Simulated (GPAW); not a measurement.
Consider CdTe (zinc-blende (ZnTe)1-x(CdTe)x, x = 1, F-43m).

```cif
data_structure
_symmetry_space_group_name_H-M 'P 1'
_symmetry_Int_Tables_number 1
_cell_length_a 9.1655
_cell_length_b 9.1655
_cell_length_c 9.1655
_cell_angle_alpha 60.000
_cell_angle_beta 60.000
_cell_angle_gamma 60.000
_cell_volume 544.45
loop_
_atom_site_label
_atom_site_type_symbol
_atom_site_fract_x
_atom_site_fract_y
_atom_site_fract_z
_atom_site_occupancy
Cd1 Cd 0.00000 0.00000 0.00000 1
Te2 Te 0.12500 0.12500 0.12500 1
Cd3 Cd 0.00000 0.00000 0.50000 1
Te4 Te 0.12500 0.12500 0.62500 1
Cd5 Cd 0.00000 0.50000 0.00000 1
Te6 Te 0.12500 0.62500 0.12500 1
Cd7 Cd 0.00000 0.50000 0.50000 1
Te8 Te 0.12500 0.62500 0.62500 1
Cd9 Cd 0.50000 0.00000 0.00000 1
Te10 Te 0.62500 0.12500 0.12500 1
Cd11 Cd 0.50000 0.00000 0.50000 1
Te12 Te 0.62500 0.12500 0.62500 1
Cd13 Cd 0.50000 0.50000 0.00000 1
Te14 Te 0.62500 0.62500 0.12500 1
Cd15 Cd 0.50000 0.50000 0.50000 1
Te16 Te 0.62500 0.62500 0.62500 1
```

Absorber: atom 2, with 4 Cd at 2.81 Å (tetrahedral). Method: GPAW, PBE, excited-electron core hole (neutral cell), 16-atom cell with 9.2 Å between holes, 3×3×3 k points, dipole transitions, Gaussian full width 9.89 eV.

What does the Te K edge look like?

Main maxima up to 24 eV above the zero (height): 7.0 eV (1.10). A K edge sees empty p states on the absorber. 

The Te K spectrum (energy from the bottom of the conduction band, which holds the excited electron; intensity scaled to a mean of 1 over the first 20 eV):

```
E (eV)  intensity
  -2.0       0.34
  -1.5       0.39
  -1.0       0.45
  -0.5       0.51
   0.0       0.57
   0.5       0.63
   1.0       0.70
   1.5       0.76
   2.0       0.81
   2.5       0.87
   3.0       0.92
   3.5       0.96
   4.0       1.00
   4.5       1.04
   5.0       1.06
   5.5       1.08
   6.0       1.09
   6.5       1.10
   7.0       1.10
   7.5       1.10
   8.0       1.09
   8.5       1.08
   9.0       1.07
   9.5       1.06
  10.0       1.05
  10.5       1.04
  11.0       1.03
  11.5       1.02
  12.0       1.02
  12.5       1.01
  13.0       1.01
  13.5       1.01
  14.0       1.01
  14.5       1.01
  15.0       1.02
  15.5       1.02
  16.0       1.03
  16.5       1.03
  17.0       1.04
  17.5       1.04
  18.0       1.04
  18.5       1.04
  19.0       1.05
  19.5       1.05
  20.0       1.05
  20.5       1.05
  21.0       1.04
  21.5       1.04
  22.0       1.04
  22.5       1.04
  23.0       1.04
  23.5       1.04
  24.0       1.05
  24.5       1.05
  25.0       1.05
  25.5       1.06
  26.0       1.06
  26.5       1.06
  27.0       1.06
  27.5       1.06
  28.0       1.06
  28.5       1.06
  29.0       1.05
  29.5       1.04
```

The script folds with a Gaussian, whereas the core hole's own line is a Lorentzian, so the onset is too steep and the first peak too high.

Wall times of the underlying runs (GPAW, PBE, CdTe, 16 atoms, cutoff 400 eV), all on 4 MPI ranks of Arm Neoverse V2, shared host:

| run | k-mesh | spectrum's k-mesh | empty bands | core hole | wall time |
| --- | --- | --- | --- | --- | --- |
| SCF | 4×4×4 | – | – | – | 89 s |
| core-level spectrum | 3×3×3 | 3×3×3 | 277 | XCH | 3.8 min |

[Banner, clock and machine lines of the logs are left out without a mark of their own.]

[Logs are printed without paths, hosts, clocks, repeated set-up lines and the standing remarks that a program may print on its own settings, such as how far it seeks lower states.]

[Hosts, paths, dates, database ids (printed as entryN), source tags and the programs' standing remarks are cut or masked in the printed files.]

[Lists of maxima count a maximum above −3 eV only where it reaches 4 % of the highest in the window and stands out from its surroundings by 2 % of it (1.5 % where it reaches 55 %); shoulders and weaker maxima are passed over, and of the rest the first, up to two pre-edge ones and the few strongest are named.]
